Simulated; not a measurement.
# Nb wire along [111], 3 atoms a period: bands by functional and under strain, part 2 of 3

Aim: is the Nb wire along [111], 3 atoms a period a metal or a semiconductor?

DFT PBE, plane waves, PAW; relaxation of a wire's period (the session's first sound run).

So far. Step 2 (Relaxation of atoms and period): The cell's length comes to 2.640 Å with spin left out.

**3. The perfect wire**

This step: DFT PBE, plane waves, PAW; channels and complex bands of a perfect wire.

At the relaxed period the Bloch states of the perfect wire are found at each energy: those that move forward count the open channels, and those that decay describe how a disturbance dies away inside the wire itself. An energy step of 0.035 eV is under the 0.039 eV that the program asks for its thermal average at 300 K.

input.yaml

```yaml
crystal:
  lattice:
    - [9.141, 0.0, 0.0]
    - [0.0, 9.503, 0.0]
    - [0.0, 0.0, 2.6402014644]
  atoms:
    - { symbol: Nb, position: [0.380542836, 0.372409713, 0.001804492] }
    - { symbol: Nb, position: [0.380542836, 0.627548582, 0.331528841] }
    - { symbol: Nb, position: [0.610812746, 0.499979148, 0.666666667] }
kpoints:
  mp_grid: { grid: [1, 1, 31] }
  band_path: { path: ["Γ", Z], npoints: 50 }
scf:
  occupations: { method: fermi_dirac, width: 0.05 }
hamiltonian:
  xc: pbe
output:
  transmission:
    e_range: [-2, 2]
    de: 0.035
    kmesh: [1, 1]
    reduced_basis: true
    leads: [[0, 0]]
  dos: { e_range: [-5, 4] }
  write_potential: true
  write_density: true
  volumetric_format: npy
  elf: true
```

The run is started by

```console
$ dft run input.yaml --threads 8 --pin off --max-ram 16384MiB --backend cpu --events-out ev --progress --plain --runs-dir out
```

Numbers of over 12 decimals in the logs are rounded to 6 here.

What it wrote:

```text
[...]
Crystal: 3 atoms, lattice volume = 229.346 Å³
Basis set: ecut = 420 eV, 4541 PW (Γ)
Bands: 24, of which v1, the nominal top of the filled ones, is band 20 counted from 1 (19 counted from 0)
Symmetry: 2 space group operations
[...]
k-points: 16 of 31
[...]
SCF iter   1: F=—  HF=-13650.349619 eV  |F-HF|=—  |Δ(HF+E_count)|=         —  Δρ=7.31e-3  dr2=2.54e-1  ethr=1.77e-3  ⟨swp⟩=7.2  Hψ=1919  notcnv=0
[...]
SCF iter   9: F=-13650.331076 eV  HF=-13650.331076 eV  |F-HF|=1.98e-9  |Δ(HF+E_count)|=   1.93e-7  Δρ=2.06e-6  dr2=1.73e-8  ethr=2.56e-10  ⟨swp⟩=4.4  Hψ=1051  notcnv=0
SCF 1 converged in 9 iterations: F = -13650.331076 eV  dr2 = 1.73e-8
[...]
NSCF: frozen V_eff on 51 k-points
transmission: 4 of 24 steps passed
transmission: 8 of 24 steps passed
[...]
transmission: 24 of 24 steps passed
WARN: The output density's exchange-correlation potential varies sharply where the density is thin. Do not read a vacuum level from v_tot or v_xc, or from such a field of the output density. On a cell that repeats whose density bears no net charge and no dipole along the vacuum's axis use v_es (v_loc + v_h of the components); under efield.dipole_correction with no amplitude use v_es + v_field, which holds any externa [...]
SCF converged after 9 iterations
Free energy (F): -13650.331076 eV
[...]
Internal energy: -13650.296243 eV  (E = F + TS)
E sigma→0 (E₀):  -13650.313659 eV
Entropy (-TS):   -0.034833 eV (-11.611 meV/atom)
Fermi energy:    1.669521 eV
[...]
--- Band table (eV; the first three rows and the last of 16) ---
  k-point 0: bands = [... 16 lower, 0.4817, 0.5107, 0.5180, 1.6970, 1.7083, 2.0003, 2.1633, 3.0151]
  k-point 1: bands = [... 16 lower, 0.4905, 0.5284, 0.5387, 1.6494, 1.7515, 1.9564, 2.1950, 2.9809]
  k-point 2: bands = [... 16 lower, 0.5039, 0.5677, 0.6253, 1.5886, 1.7618, 1.8974, 2.2523, 2.8724]
  k-point 15: bands = [... 16 lower, -0.0632, 0.0350, 2.6044, 2.6669, 2.8263, 3.2992, 3.5304, 4.2831]
--- Transmission ---
  basis      : 765 plane waves across, 4 finite elements along
  points     : 1, standing for a mesh of 1 x 1
  filling    : by the input's occupations and mesh, since the crystals that have channels conduct as metals do. If one of these is a semiconductor, that mesh has misplaced its level
  energies   : 115 from -2.000000 to 1.990000 eV about the Fermi level, 0.035000 eV apart; the leads are filled to 0.000000 eV, and channels, transmission and decay are at -0.005000 eV
  crystal 0  : Nb3, at the sites [0, 0], period 2.6402 Å: whole cells are its period
    offset         : up to 0.0000 Å between an atom of the period and one for which it stands
    filled         : 1.5 meV over the level at which it is neutral
    channels       : 5.000000e0 a spin
    conductance    : 4.3573e14 S/m² at 300 K; may be off by some 0.0 % by where its bands' edges are placed, 0.1 % from the distance to neutral
```

It took 75 s on 8 threads of Intel Xeon Platinum 8175M at 2.50GHz (Skylake/Cascade Lake), shared host; peak memory 2 GiB; 7.9 min of CPU time.

Numbers from this step:

| Item | Value |
| --- | --- |
| energy at zero smearing | -13650.3137 eV |
| channels at the energy nearest the Fermi level, one spin | 5 |
| conductance of the lead as this run defines it | 4.885 G₀ |
| band gap | 0 eV |

Open channels of the lead, one spin against energy, zero at the Fermi level:

energy (eV), open channels of the lead, one spin and a bar from the least value:
```
    -2.00       3.00 ##########
    -1.90       3.00 ##########
    -1.79       3.00 ##########
    -1.69       5.00 ####################
    -1.58       6.00 #########################
    -1.48       6.00 #########################
    -1.37       6.00 #########################
    -1.23       4.00 ###############
    -1.12       5.00 ####################
    -1.02       3.00 ##########
    -0.92       3.00 ##########
    -0.81       3.00 ##########
    -0.70       1.00 
    -0.60       5.00 ####################
    -0.49       5.00 ####################
    -0.39       5.00 ####################
    -0.28       5.00 ####################
    -0.18       5.00 ####################
    -0.07       5.00 ####################
    -0.01       5.00 ####################
     0.07       5.00 ####################
     0.17       3.00 ##########
     0.28       7.00 ##############################
     0.38       6.00 #########################
     0.48       6.00 #########################
     0.59       7.00 ##############################
     0.69       5.00 ####################
     0.80       7.00 ##############################
     0.91       7.00 ##############################
     1.01       6.00 #########################
     1.11       6.00 #########################
     1.22       6.00 #########################
     1.36       7.00 ##############################
     1.47       7.00 ##############################
     1.57       5.00 ####################
     1.68       4.00 ###############
     1.78       4.00 ###############
     1.89       4.00 ###############
     1.99       2.00 #####
```

The slowest values at each energy, most degenerate partners merged, listed up to 1.5 1/Å. Im kz of the slowest decaying states against energy, zero at the Fermi level:

```csv
energy (eV),decay 1 (Å⁻¹),decay 2 (Å⁻¹),decay 3 (Å⁻¹),decay 4 (Å⁻¹)
-2.000,0.0632,0.232,0.264,0.343
-1.790,0.0960,0.109,0.229,0.259
-1.615,0.125,0.275,0.297,0.485
-1.405,0.124,0.214,0.285,0.372
-1.195,0.0503,0.0510,0.136,0.138
-0.985,0.0397,0.154,0.175,0.218
-0.810,0.0515,0.177,0.221,0.272
-0.600,0.147,0.263,0.275,0.321
-0.390,0.102,0.244,0.302,0.348
-0.215,0.0468,0.221,0.312,0.360
-0.005,0.0743,0.178,0.312,0.366
0.205,0.0402,0.0554,0.0842,0.303
0.415,0.0716,0.120,0.289,0.369
0.590,0.132,0.275,0.373,0.429
0.800,0.127,0.283,0.379,0.442
1.010,0.0402,0.103,0.305,0.381
1.185,0.0489,0.205,0.308,0.378
1.395,0.0946,0.292,0.298,0.369
1.605,0.0805,0.249,0.277,0.351
1.815,0.0483,0.217,0.244,0.326
```

The electronic bands at the labelled points (eV, zero at the Fermi level):

```csv
point,band 16,band 17,band 18,band 19,band 20,band 21,band 22,band 23
Γ,-2.22,-1.19,-1.16,-1.15,0.03,0.04,0.33,0.49
halfway,-1.27,-1.26,-1.04,-0.52,-0.23,0.24,0.39,0.78
Z,-1.76,-1.75,-1.64,1.00,1.03,1.07,1.75,1.76
```

ELF in the cb plane at fractional x = 0.381, with atoms of Nb within 0.2 Å of it. It is the smooth field of the valence electrons, not physical close to the nuclei.

Ten even steps from '_' (0.00) to '@' (0.78), each cell a mean:
```
____________________________
____________________________
............::::::::::::::::
::........::::----========--
::........::::----==++++==--
........::::--------======::
::::--**##%%##**==--------::
==##@@@@@@@@@@@@%%++--------
**@@@@##--::**@@@@##==------
==##@@@@####%%@@%%**--------
--==**##%%%%##++--::--======
==========----------========
++++++========++==--::::--==
@@@@@@##++----==----==##%%@@
--++%%@@%%++------++%%@@%%++
++##@@@@%%++------==##@@@@##
@@@@%%**==::--------==##@@@@
==--::......--====------==++
..........::--==++==----::::
::........::--==++====----::
..........::::----------::::
....______..................
____________________________
____________________________
```
Columns run along c (2.6 Å), rows up along b (9.5 Å). Atoms in or near the plane, at fractional coordinates: Nb at (0.00, 0.37), Nb at (0.33, 0.63).

Electrostatic potential energy in the cb plane at fractional x = 0.381, with atoms of Nb within 0.2 Å of it. With pseudopotentials it is smooth inside the atoms' cores, unlike the true potential.

Ten even steps from '_' (-78 eV) to '@' (5 eV), each cell a mean:
```
@@@@@@@@@@@@@@@@@@@@@@@@@@@@
@@@@@@@@@@@@@@@@@@@@@@@@@@@@
@@@@@@@@@@@@@@@@@@@@@@@@@@@@
@@@@@@@@@@@@@@@@@@@@@@@@@@@@
@@@@@@@@@@@@@@@@@@@@@@@@@@@@
@@@@@@@@%%%%@@@@@@@@@@@@@@@@
%%%%##********##%%%%@@@@@@@@
##**==::....::--++##%%@@@@%%
**==..________..--**%%%%%%%%
##++::________::==**%%%%@@%%
%%##**++====++**##%%@@@@@@@@
@@%%%%%%%%%%%%%%@@@@@@@@@@@@
**####%%%%@@@@@@@@@@%%%%####
..::--++##%%@@@@@@%%##++--::
______::++##%%%%%%##++::____
____..--++##%%%%%%##++--..__
--==++**##%%@@@@@@%%##**++==
%%%%%%%%@@@@@@@@@@@@@@%%%%%%
@@@@@@@@@@@@@@@@@@@@@@@@@@@@
@@@@@@@@@@@@@@@@@@@@@@@@@@@@
@@@@@@@@@@@@@@@@@@@@@@@@@@@@
@@@@@@@@@@@@@@@@@@@@@@@@@@@@
@@@@@@@@@@@@@@@@@@@@@@@@@@@@
@@@@@@@@@@@@@@@@@@@@@@@@@@@@
```
Columns run along c (2.6 Å; values clipped at the 3rd and 97th percentile), rows up along b (9.5 Å). Atoms in or near the plane, at fractional coordinates: Nb at (0.00, 0.37), Nb at (0.33, 0.63).

Valence density in the cb plane at fractional x = 0.381, with atoms of Nb within 0.2 Å of it. It is the smooth field of the valence electrons, not physical close to the nuclei.

Ten even steps from '_' (0.0 e/Å³) to '@' (5.2 e/Å³), each cell a mean:
```
____________________________
____________________________
____________________________
____________________________
____________________________
____________________________
____....::::::..____________
..::==##%%%%##++--..________
::==%%@@@@@@@@%%++::..____..
..--**%%@@@@@@##==::..______
__..::--====--::..__________
____........________________
::::....________________....
####++--....______....--++##
@@@@@@**--..______..--**@@@@
@@@@%%**--..______..--++%%@@
++==--::..__________..::--++
____________________________
____________________________
____________________________
____________________________
____________________________
____________________________
____________________________
```
Columns run along c (2.6 Å), rows up along b (9.5 Å). Atoms in or near the plane, at fractional coordinates: Nb at (0.00, 0.37), Nb at (0.33, 0.63).

By hand: the program gives 4.3573 × 10^14 S/m² over the cell's cross-section of 86.87 Å² = 8.687 × 10^-19 m², so one cell conducts 3.785 × 10^-4 S. Divided by G0 = 2e²/h = 7.748 × 10^-5 S this is 4.89 G0, a resistance of 2.64 kΩ.

At the computed energy nearest the Fermi level there are 5 channels a spin, and the thermal average gives 4.89 G₀.

**4. Levels at the same atoms, level LDA, cutoff 420 eV**

This step: DFT LDA, plane waves, PAW; bands of a perfect wire at the PBE geometry.

The atoms stay at the PBE geometry and the functional changes. At fixed atoms LDA and the gradient-corrected functionals usually give like bands; this run checks that. Against the first PBE run of this kind, the mesh along the wire has 23 points against 31.

input.yaml, the sections that differ from step 3:

```yaml
kpoints:
  mp_grid: { grid: [1, 1, 23] }
  band_path: { path: ["Γ", Z], npoints: 50 }
hamiltonian:
  xc: lda
# crystal, scf: as in step 3
# output: removed
```

What it wrote:

```text
[...]
Crystal: 3 atoms, lattice volume = 229.346 Å³
Basis set: ecut = 420 eV, 4541 PW (Γ)
Bands: 24, of which v1, the nominal top of the filled ones, is band 20 counted from 1 (19 counted from 0)
Symmetry: 2 space group operations
[...]
k-points: 12 of 23
[...]
SCF iter   1: F=—  HF=-13320.477544 eV  |F-HF|=—  |Δ(HF+E_count)|=         —  Δρ=8.33e-3  dr2=2.97e-1  ethr=1.77e-3  ⟨swp⟩=7.5  Hψ=1465  notcnv=0
[...]
SCF iter   9: F=-13320.438461 eV  HF=-13320.438461 eV  |F-HF|=3.87e-10  |Δ(HF+E_count)|=   7.47e-8  Δρ=1.06e-6  dr2=5.77e-9  ethr=2.56e-10  ⟨swp⟩=2.2  Hψ=518  notcnv=0
SCF 1 converged in 9 iterations: F = -13320.438461 eV  dr2 = 5.77e-9
[...]
SCF converged after 9 iterations
Free energy (F): -13320.438461 eV
[...]
Internal energy: -13320.400844 eV  (E = F + TS)
E sigma→0 (E₀):  -13320.419652 eV
Entropy (-TS):   -0.037616 eV (-12.539 meV/atom)
Fermi energy:    1.393082 eV
[...]
--- Band table (eV; the first three rows and the last of 12) ---
  k-point 0: bands = [... 16 lower, 0.2208, 0.2480, 0.2630, 1.4270, 1.4384, 1.7234, 1.8905, 2.7428]
  k-point 1: bands = [... 16 lower, 0.2384, 0.2839, 0.2960, 1.3607, 1.4918, 1.6546, 1.9419, 2.6794]
  k-point 2: bands = [... 16 lower, 0.2586, 0.3523, 0.4592, 1.2680, 1.4167, 1.6444, 2.0231, 2.4757]
  k-point 11: bands = [... 16 lower, -0.3063, -0.2032, 2.2598, 2.3847, 2.5561, 2.9614, 3.2643, 4.0149]
```

It took 3.1 s on 8 threads; peak memory 0.67 GiB; 21 s of CPU time.

This step gave:

| Item | Value |
| --- | --- |
| energy at zero smearing | -13320.4197 eV |

Electronic bands along the path, in eV, zero at the Fermi level:

```csv
point,band 16,band 17,band 18,band 19,band 20,band 21,band 22,band 23
Γ,-2.23,-1.17,-1.15,-1.13,0.03,0.05,0.33,0.50
halfway,-1.24,-1.23,-1.02,-0.50,-0.22,0.25,0.40,0.79
Z,-1.73,-1.72,-1.60,1.00,1.01,1.04,1.74,1.75
```

Bands cross the Fermi level, as under PBE at the relaxed period.

**5. Levels at the same atoms, level PBEsol, cutoff 420 eV**

This step: DFT PBEsol, plane waves, PAW; bands of a perfect wire at the PBE geometry.

The atoms stay at the PBE geometry and the functional changes. At fixed atoms LDA and the gradient-corrected functionals usually give like bands; this run checks that. Against the first PBE run of this kind, the mesh along the wire has 23 points against 31.

input.yaml, as its differences from that of step 4:

```diff
@@ -15,2 +15,2 @@
 hamiltonian:
-  xc: lda
+  xc: pbesol
```

What it wrote:

```text
[...]
Crystal: 3 atoms, lattice volume = 229.346 Å³
Basis set: ecut = 420 eV, 4541 PW (Γ)
Bands: 24, of which v1, the nominal top of the filled ones, is band 20 counted from 1 (19 counted from 0)
Symmetry: 2 space group operations
[...]
k-points: 12 of 23
[...]
Fermi energy:    1.574424 eV
[...]
--- Band table (eV; the first three rows and the last of 12) ---
  k-point 0: bands = [... 16 lower, 0.4046, 0.4324, 0.4394, 1.6084, 1.6172, 1.9200, 2.0736, 2.9379]
  k-point 1: bands = [... 16 lower, 0.4174, 0.4627, 0.4823, 1.5397, 1.6744, 1.8450, 2.1289, 2.8739]
  k-point 2: bands = [... 16 lower, 0.4363, 0.5283, 0.6472, 1.4459, 1.6042, 1.8268, 2.2121, 2.6679]
  k-point 11: bands = [... 16 lower, -0.1353, -0.0366, 2.4634, 2.5726, 2.7618, 3.1559, 3.4650, 4.1903]
[key lines of the parts left out:]
SCF converged after 9 iterations
Free energy (F): -13479.220483 eV
```

Elapsed: 2.7 s, on 8 threads; peak memory 0.68 GiB; 18 s of CPU time.

Electronic bands along the path, in eV, zero at the Fermi level:

```csv
point,band 16,band 17,band 18,band 19,band 20,band 21,band 22,band 23
Γ,-2.23,-1.17,-1.14,-1.14,0.03,0.04,0.35,0.50
halfway,-1.26,-1.25,-1.02,-0.51,-0.23,0.25,0.40,0.79
Z,-1.74,-1.73,-1.62,1.01,1.03,1.06,1.75,1.76
```

Bands cross the Fermi level, as under PBE at the relaxed period.

**6. Another level of theory, level r2SCAN, cutoff 500 eV**

This step: DFT r2SCAN, plane waves, PAW; bands of a perfect wire at the PBE geometry.

The atoms stay at the PBE geometry and the functional changes. r2SCAN also reads the kinetic-energy density; it often gives larger moments and wider gaps than PBE, at a higher cost. Against the first PBE run of this kind, the cutoff is 500 eV against 420 and the mesh along the wire has 23 points against 31.

input.yaml, as its differences from that of step 5:

```diff
@@ -15,2 +15,2 @@
 hamiltonian:
-  xc: pbesol
+  xc: r2scan
```

What it wrote:

```text
[...]
Crystal: 3 atoms, lattice volume = 229.346 Å³
Basis set: ecut = 500 eV, 5823 PW (Γ), exchange–correlation on 288×288×80 points (64 copies of the dense FFT grid, shifted against one another)
Bands: 24, of which v1, the nominal top of the filled ones, is band 20 counted from 1 (19 counted from 0)
Symmetry: 2 space group operations
[...]
k-points: 12 of 23
[...]
Fermi energy:    1.669167 eV
[...]
--- Band table (eV; the first three rows and the last of 12) ---
  k-point 0: bands = [... 16 lower, 0.3881, 0.4174, 0.4452, 1.6813, 1.6883, 2.0468, 2.2266, 3.1048]
  k-point 1: bands = [... 16 lower, 0.3949, 0.4416, 0.5007, 1.6055, 1.7611, 1.9759, 2.2707, 3.0420]
  k-point 2: bands = [... 16 lower, 0.4123, 0.5045, 0.6714, 1.5068, 1.7431, 1.9209, 2.3440, 2.8358]
  k-point 11: bands = [... 16 lower, -0.2019, -0.1152, 2.7548, 2.7749, 3.0748, 3.3842, 3.7324, 4.3293]
[key lines of the parts left out:]
SCF converged after 10 iterations
Free energy (F): -13684.007423 eV
```

It took 7.9 s on 8 threads; peak memory 1.1 GiB; 57 s of CPU time.

Bands cross the Fermi level, as under PBE at the relaxed period.

(Part 2 of 3 ends here.)

[Logs are printed without paths, hosts, clocks, repeated set-up lines and the standing remarks that a program may print on its own settings, such as how far it seeks lower states.]

[Hosts, paths, dates, database ids (printed as entryN), source tags and the programs' standing remarks are cut or masked in the printed files.]
